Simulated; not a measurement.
**A bimetallic surface: Li on Al(100), half in the top layer, both faces**

Wanted: the photoemission signature of Li on Al(100), half in the top layer, both faces.

Calculated with an electronic-structure code; DFT, r2SCAN, plane-wave PAW, default files, scalar-relativistic, in the first sound run; inputs show where later runs differ.

### 1. Set-up

The cell holds 5 atoms: 5 Al. Cell: a = 2.857 Å, b = 2.857 Å, c = 22.080 Å, α = 90.0°, β = 90.0°, γ = 90.0°. It derives from Al. Vacuum lies along c.

### 2. The clean face

The clean face is the reference for what the added atoms change.

Input file input.yaml:

```yaml
crystal:
  lattice:
    - [2.856711396, 0.0, 0.0]
    - [0.0, 2.856711396, 0.0]
    - [0.0, 0.0, 22.08]
  atoms:
    - { symbol: Al, position: [0.0, 0.0, 0.682971014] }
    - { symbol: Al, position: [0.5, 0.5, 0.591485507] }
    - { symbol: Al, position: [0.0, 0.0, 0.5] }
    - { symbol: Al, position: [0.5, 0.5, 0.408514493] }
    - { symbol: Al, position: [0.0, 0.0, 0.317028986] }
kpoints:
  mp_grid: { grid: [14, 14, 1] }
scf:
  occupations: { method: fermi_dirac, width: 0.05 }
  n_extra_bands: 12
hamiltonian:
  xc: r2scan
  pseudopotentials: { kind: paw }
output:
  forces: true
  write_potential: true
  volumetric_format: []
  efg: { contact_densities: true }
  dos:
    projected: true
    de: 0.05
    e_range: [-30, 12]
    method: { smearing: { sigma: 0.1, scheme: gaussian } }
relax:
  f_tol: 0.03
  max_steps: 50
  constraints: [{ sites: [2] }]
```

The run is started by

```bash
$ dft run input.yaml --threads 4 --pin off --max-ram 12288MiB --backend cpu --events-out ev --progress --plain --runs-dir out
```

Numbers of over 12 decimals in the logs are rounded to 6 here.

Output:

```text
scf.n_extra_bands = 12 over 8 filled bands (N_el = 15.0): the run solves 20 bands
Engine: dft, aarch64-unknown-linux-gnu
Pseudopotentials: kind: paw
Pseudopotential: Al, paw, valence charge 3, recommended cutoff 500 eV (meta_gga), Al.paw
Functional definition: r2SCAN
  parameter k0 = 0.174
  parameter k1 = 0.065
  parameter a1 = 4.9479
  exchange = r2scan_x(k0 = k0, k1 = k1, a1 = a1)
  correlation = r2scan_c
Crystal: 5 atoms, lattice volume = 180.190 Å³
Basis set: ecut = 500 eV, 4617 PW (Γ), exchange–correlation on 96×96×648 points (64 copies of the dense FFT grid, shifted against one another)
Bands: 20, of which v1, the nominal top of the filled ones, is band 8 counted from 1 (7 counted from 0)
Symmetry: 16 space group operations
Space group: P4/mmm (ITA 123), of the structure as read, at distance tolerance 5.6e-5 Å
k-points: 36 of 196
Non-local potential: Al, projectors of the file, l = 0: 2, l = 1: 2, l = 2: 1
PAW form: soft (Blöchl's): semilocal exchange-correlation on the pseudo side does not see the compensation charge
PAW frozen core: Al, regenerated for the run's functional (the file was generated under x = pbe(κ = 0.804, μ = 0.219515), c = pbe(β = 0.066725))
PAW one-centre angular grid: Al, 302 points (default); XC on 160 Gauss nodes
Initial density: superposition of atomic densities (neutral atoms: chi_scale 0, normalization atom), corrected by the library's trained network
Initial wavefunctions: pseudopotential atomic-orbital guess
Functional: x = r2scan, c = r2scan; τ floored in thin density (d = 2e-4 eV/Å³)
SCF iter   1: F=—  HF=-2700.903899 eV  |F-HF|=—  |Δ(HF+E_count)|=         —  Δρ=2.49e-3  dr2=1.74e-2  dr2_τ=1.77e-2  ethr=1.77e-3  ⟨swp⟩=8.8  Hψ=5511  notcnv=0  defer=49
preconditioner: auto → LDOS  [metal: Δε(μ)=0.030 eV  Ē_g=9.214 eV  σ=0.050 eV  W_gap=0.15  n_scr=12 (ndim 8)  ℏωp=10.7 eV  f_vac=0.419  D(μ)=3.08/eV (n_scr^D=12)  β→1.0]
SCF iter   2: F=—  HF=-2700.936634 eV  |F-HF|=—  |Δ(HF+E_count)|=   3.27e-2  Δρ=8.69e-4  dr2=1.51e-3  dr2_τ=4.98e-6  ethr=1.16e-4  ⟨swp⟩=2.8  Hψ=1648  notcnv=0  defer=171
SCF iter   3: F=—  HF=-2700.937126 eV  |F-HF|=—  |Δ(HF+E_count)|=   4.92e-4  Δρ=1.75e-4  dr2=5.86e-5  dr2_τ=4.47e-7  ethr=1.01e-5  ⟨swp⟩=2.6  Hψ=919  notcnv=0  defer=171
iter 4 did not close the SCF: its close was put off for the readings that it lacked (scf_convergence_deferred on its scf_iter line)
SCF iter   4: F=-2700.937195 eV  HF=-2700.937195 eV  |F-HF|=3.89e-7  |Δ(HF+E_count)|=   6.90e-5  Δρ=4.78e-5  dr2=9.04e-6  dr2_τ=2.90e-8  ethr=3.90e-7  ⟨swp⟩=2.1  Hψ=1006  notcnv=0  defer=171
iter 5 did not close the SCF: its close was put off for the readings that it lacked (scf_convergence_deferred on its scf_iter line)
SCF iter   5: F=-2700.937200 eV  HF=-2700.937199 eV  |F-HF|=4.37e-7  |Δ(HF+E_count)|=   4.01e-6  Δρ=1.53e-5  dr2=5.88e-7  dr2_τ=2.12e-9  ethr=6.03e-8  ⟨swp⟩=2.8  Hψ=858  notcnv=0  defer=171
SCF iter   6: F=-2700.937200 eV  HF=-2700.937200 eV  |F-HF|=3.40e-10  |Δ(HF+E_count)|=   5.33e-7  Δρ=2.75e-6  dr2=3.27e-8  dr2_τ=3.67e-11  ethr=3.92e-9  ⟨swp⟩=14.0  Hψ=5518  notcnv=0
SCF 1 converged in 6 iterations: F = -2700.937200 eV  dr2 = 3.27e-8
  greatest PAW one-centre occupation: 0.468 electrons in one spin orbital (limit 2), on the Al atom at site 4 (counted from 0), in its partial waves of l = 0
relax step   1: F+E_penalty+E_count = -2700.93719964 eV  Δ(F+E_penalty+E_count) = +0.000e0 eV  max|allowed force component| = 7.792e-2 eV/Å  Δτ_max = 0.0000 Å  (6 SCF iters, dr2 threshold 2.25e-5 eV, accepted)
Initial density: handed on by an earlier stage of this run
Initial wavefunctions: those handed on with the density
iter 1 solved again at ethr=6.15e-4 eV; its pass at ethr=3.10e-3 eV (dr2=9.22e-2 eV) is discarded
SCF iter   1: F=—  HF=-2700.945333 eV  |F-HF|=—  |Δ(HF+E_count)|=         —  Δρ=1.85e-3  dr2=9.87e-2  dr2_τ=4.99e-4  ethr=6.15e-4  ⟨swp⟩=1.5  Hψ=3633  notcnv=0  defer=148
preconditioner: auto → LDOS  [metal: Δε(μ)=0.018 eV  Ē_g=9.307 eV  σ=0.050 eV  W_gap=0.09  n_scr=12 (ndim 8)  ℏωp=10.7 eV  f_vac=0.424  D(μ)=1.75/eV (n_scr^D=8)  β→1.0]
SCF iter   2: F=—  HF=-2700.945983 eV  |F-HF|=—  |Δ(HF+E_count)|=   6.51e-4  Δρ=7.54e-4  dr2=1.14e-2  dr2_τ=3.24e-5  ethr=6.15e-4  ⟨swp⟩=2.7  Hψ=898  notcnv=0  defer=148
SCF iter   3: F=—  HF=-2700.944347 eV  |F-HF|=—  |Δ(HF+E_count)|=   1.64e-3  Δρ=1.84e-4  dr2=2.18e-4  dr2_τ=8.27e-7  ethr=7.62e-5  ⟨swp⟩=2.1  Hψ=882  notcnv=0  defer=155
SCF iter   4: F=—  HF=-2700.944420 eV  |F-HF|=—  |Δ(HF+E_count)|=   7.31e-5  Δρ=4.29e-5  dr2=4.94e-6  dr2_τ=2.33e-8  ethr=1.45e-6  ⟨swp⟩=2.3  Hψ=852  notcnv=0  defer=155
SCF iter   5: F=—  HF=-2700.944438 eV  |F-HF|=—  |Δ(HF+E_count)|=   1.82e-5  Δρ=7.40e-6  dr2=4.22e-7  dr2_τ=8.65e-10  ethr=3.29e-8  ⟨swp⟩=2.4  Hψ=1020  notcnv=0  defer=169
SCF iter   6: F=-2700.944439 eV  HF=-2700.944439 eV  |F-HF|=3.56e-9  |Δ(HF+E_count)|=   8.52e-8  Δρ=1.12e-6  dr2=1.20e-8  dr2_τ=4.38e-11  ethr=6.67e-10  ⟨swp⟩=15.4  Hψ=4827  notcnv=0
SCF 2 converged in 6 iterations: F = -2700.944439 eV  dr2 = 1.20e-8
  greatest PAW one-centre occupation: 0.467 electrons in one spin orbital (limit 2), on the Al atom at site 4 (counted from 0), in its partial waves of l = 0
relax step   2: F+E_penalty+E_count = -2700.94443854 eV  Δ(F+E_penalty+E_count) = -7.239e-3 eV  max|allowed force component| = 2.710e-2 eV/Å  Δτ_max = 0.0747 Å  (6 SCF iters, accepted)
NSCF: frozen V_eff on 36 k-points
the band table was solved once a step of the walk had ended and its energy, with any forces and stress, was formed, with the checks that follow a solve (5912 applications of the Hamiltonian). They found nothing against the state; the energy, forces and stress were not computed again (output.eigenvalues in the input reference)
iter 1 solved again at ethr=8.01e-11 eV; its pass at ethr=3.10e-3 eV (dr2=1.20e-8 eV) is discarded
SCF iter   1: F=—  HF=-2700.944439 eV  |F-HF|=—  |Δ(HF+E_count)|=         —  Δρ=1.12e-6  dr2=1.20e-8  dr2_τ=4.38e-11  ethr=8.01e-11  ⟨swp⟩=1.0  Hψ=2857  notcnv=0
preconditioner: auto → LDOS  [metal: Δε(μ)=0.076 eV  Ē_g=9.289 eV  σ=0.050 eV  W_gap=0.36  n_scr=12 (ndim 8)  ℏωp=10.7 eV  f_vac=0.422  D(μ)=2.07/eV (n_scr^D=10)  β→1.0]
SCF iter   2: F=-2700.944439 eV  HF=-2700.944439 eV  |F-HF|=1.41e-10  |Δ(HF+E_count)|=   5.37e-9  Δρ=3.70e-7  dr2=8.33e-10  dr2_τ=6.13e-12  ethr=7.99e-11  ⟨swp⟩=9.4  Hψ=3274  notcnv=0
SCF 3 converged in 2 iterations: F = -2700.944439 eV  dr2 = 8.33e-10
NSCF: frozen V_eff on 36 k-points
the band table was solved once a step of the walk had ended and its energy, with any forces and stress, was formed, with the checks that follow a solve (5116 applications of the Hamiltonian). They found nothing against the state; the energy, forces and stress were not computed again (output.eigenvalues in the input reference)
WARN: The output density's exchange-correlation potential varies sharply where the density is thin. Do not read a vacuum level from v_tot or v_xc, or from such a field of the output density. On a cell that repeats whose density bears no net charge and no dipole along the vacuum's axis use v_es (v_loc + v_h of the components); under efield.dipole_correction with no amplitude use v_es + v_field, which holds any externa [...]
SCF converged after 2 iterations
Free energy (F): -2700.944439 eV
Harris-Foulkes:  -2700.944439 eV  (|F-HF|=1.41e-10)
Internal energy: -2700.927402 eV  (E = F + TS)
E sigma→0 (E₀):  -2700.935920 eV
Entropy (-TS):   -0.017037 eV (-3.407 meV/atom)
Fermi energy:    1.314733 eV
--- Per-component energies (eV) ---
  E_band       = -46.733647
  E_kinetic    = 111.014600
  E_local      = -2728.011442  (includes V_loc(G=0)·N_el)
  E_nonlocal   = 48.696536
  E_hartree    = 1342.124498
  E_xc         = -180.813031
  E_vxc        = -151.917987  (∫ρ·V_xc dr)
  E_paw        = -2365.299760  (= ΣΔE_a)
  E_vpaw       = -16.834194  (= ΣTr[D̂ρ^β])
  E_aug_tail   = -0.000004  (compensation charges beyond the density's cutoff)
  E_vtau       = 6.068919  (kinetic-family band-sum trace: ∫τ·v_τ [+ j·A + Jᵃ·Aᵃ] dr)
  E_ewald      = 1071.661742
  E_core_change = -0.300540  (= ΣΔE_core)
  E_smearing   = -0.017037  (= −TS)
  E_closure    = -0.000000  (closes the sum)
  Σ components = -2700.944439   (vs F -2700.944439, Δ=0.00e0)
--- Forces (eV/Å), atoms counted from 1 ---
  atom   1  Al     0.00000000     0.00000000     0.01436981
  atom   2  Al     0.00000000     0.00000000    -0.02713803
  atom   3  Al    -0.00000000    -0.00000000     0.00000000
  atom   4  Al     0.00000000     0.00000000     0.02713803
  atom   5  Al     0.00000000     0.00000000    -0.01436981
  max |Σ_I F_I| component: 1.19e-29 eV/Å
--- PAW observables at the nuclei: V_zz in 10²¹ V/m², potentials from the cell's mean, atoms counted from 1 ---
  atom   1  Al V_zz =    +1.136412   η = 0.0000   by run symmetry: allowed
            electrostatic potential = -1221.277073 V   contact ρ = 10070.758652 e/Å³
  atom   2  Al V_zz =    -0.004574   η = 0.0000   by run symmetry: allowed
            electrostatic potential = -1221.288808 V   contact ρ = 10067.873505 e/Å³
  atom   3  Al V_zz =    +0.115406   η = 0.0000   by run symmetry: allowed
            electrostatic potential = -1221.365171 V   contact ρ = 10068.079535 e/Å³
  atom   4  Al V_zz =    -0.004574   η = 0.0000   by run symmetry: allowed
            electrostatic potential = -1221.288808 V   contact ρ = 10067.873505 e/Å³
  atom   5  Al V_zz =    +1.136412   η = 0.0000   by run symmetry: allowed
            electrostatic potential = -1221.277073 V   contact ρ = 10070.758652 e/Å³
--- Band table (eV; the first three rows and the last of 36) ---
  k-point 0: bands = [... 4 lower, -2.7775, -0.8395, 2.6014, 4.8217, 5.5781, 6.9309, 7.0029, 7.0698, ... 8 higher]
  k-point 1: bands = [... 4 lower, -2.6823, -0.7478, 2.6833, 4.9029, 5.2918, 5.6789, 6.2112, 7.0429, ... 8 higher]
  k-point 2: bands = [... 4 lower, -2.3980, -0.4733, 2.7570, 3.4282, 4.0853, 5.2437, 5.6757, 5.9558, ... 8 higher]
  k-point 35: bands = [... 4 lower, -0.1627, -0.0408, 0.5922, 0.8340, 0.8340, 1.2811, 2.1941, 2.9008, ... 8 higher]
--- Relaxed structure (2 steps of the walk, 2 accepted, 0 SCFs on fresh bases) ---
  F+E_penalty+E_count = -2700.94443854 eV   max|allowed force component| = 2.710e-2 eV/Å
  atoms:
    - { symbol: Al, position: [0.0, 0.0, 0.679588] }
    - { symbol: Al, position: [0.500000, 0.500000, 0.589670] }
    - { symbol: Al, position: [0.0, 0.0, 0.500000] }
    - { symbol: Al, position: [0.500000, 0.500000, 0.410330] }
    - { symbol: Al, position: [0, 0.0, 0.320412] }
```

Elapsed: 15 s, on 4 threads of Arm Neoverse V1, shared host; peak memory 0.94 GiB.

Step by step:

```tsv
step	energy less that of the first step (eV)	largest force component (eV/Å)
1	0.0000	0.0779
2	-0.0072	0.0271
```

Forces are held to the 16 operations that the run works with; a distortion that breaks them can't arise in this run.

The atoms that moved most (Å):

```tsv
atom	dx	dy	dz	length
Al1	0.000	0.000	-0.075	0.075
Al5	0.000	0.000	0.075	0.075
Al2	0.000	0.000	-0.040	0.040
Al4	0.000	0.000	0.040	0.040
```

The relaxed structure:

```xyz
5
Lattice="2.8567 0.0000 0.0000 0.0000 2.8567 0.0000 0.0000 0.0000 22.0800" Properties=species:S:1:pos:R:3
Al    0.0000    0.0000   15.0053
Al    1.4284    1.4284   13.0199
Al    0.0000    0.0000   11.0400
Al    1.4284    1.4284    9.0601
Al    0.0000    0.0000    7.0747
```

Numbers from this step:

| Property | Result |
| --- | --- |
| free energy | -2700.9444 eV |
| energy at zero smearing | -2700.9359 eV |
| smearing term TS | 0.01704 eV |
| Fermi energy | 1.315 eV |
| symmetry operations | 16 |
| zero of energy | Fermi level |
| share of occupied states in no projected shell | 0.0172 of the occupied states in the window |
| DOS at the Fermi level | 2.106 states/eV/cell |
| work function, upper face | 4.370 eV |
| work function, lower face | 4.370 eV |

The planar mean, electrostatic potential oscillates, so the rows of the table below give means over windows of 2.04 Å about each position, cut where the curve ends. Its maxima inside the range that stand out by 2 % of the span (Å: eV): 8.0: -2.38, 10.1: -2.39, 12.0: -2.39, 14.0: -2.38. Its minima: 7.1: -5.95, 9.0: -6.10, 11.0: -6.07, 13.1: -6.10, 15.0: -5.95.

From the Fermi level. Planar mean, electrostatic potential against z; means over each step:

```tsv
z (Å)	planar mean, electrostatic potential (eV)
1.02	4.37
3.06	4.37
5.10	3.50
7.14	-4.33
9.18	-4.73
11.22	-4.71
13.26	-4.75
15.30	-3.57
17.34	4.01
19.38	4.37
21.42	4.37
```

The spectra weight each projected shell by its atomic cross section (Dirac–Hartree–Slater) and angular factor, for unpolarised light with the analyser at 45° from the beam. Broadening, on top of any smearing of the DOS itself: a Gaussian of 0.6 eV and a Lorentzian of 0.1 eV plus 0.05 times the binding energy (full widths), Fermi edge at 20 K. Each atom is damped by exp[−depth/(λ cos θ)], θ = 75° from the normal, λ from the universal curve. Curves are cut 10 eV under the photon energy, above any shell that the free atom's threshold puts out of reach, or at the lower edge of the window: 11.2 eV at 21.2 eV, 13.3 eV at 60 eV, 13.3 eV at 150 eV, 13.3 eV at 1486.7 eV and 13.3 eV at 5950 eV. Dipole terms alone, which is rough above 3 keV; no background, satellites or final-state effects.

Share of each shell in the spectrum's area (%), by photon energy:

```tsv
shell	21.2 eV	60 eV	150 eV	1486.7 eV	5950 eV
Al 3s	43.4	37.3	41.8	77.8	92.1
Al 3p	56.6	62.7	58.2	22.2	7.9
```

At the Fermi level the DOS is 2.11 states/eV a cell, and on the broadened curves Al 3p holds 79 % of the total there.

[end of part 1 of 4]

[Logs are printed without paths, hosts, clocks, repeated set-up lines and the standing remarks that a program may print on its own settings, such as how far it seeks lower states.]

[Hosts, paths, dates, database ids (printed as entryN), source tags and the programs' standing remarks are cut or masked in the printed files.]

[Maps of the electrostatic potential energy from the program leave out the sawtooth potential of an applied field or a dipole correction, so their vacuum need not be flat; work functions include it.]
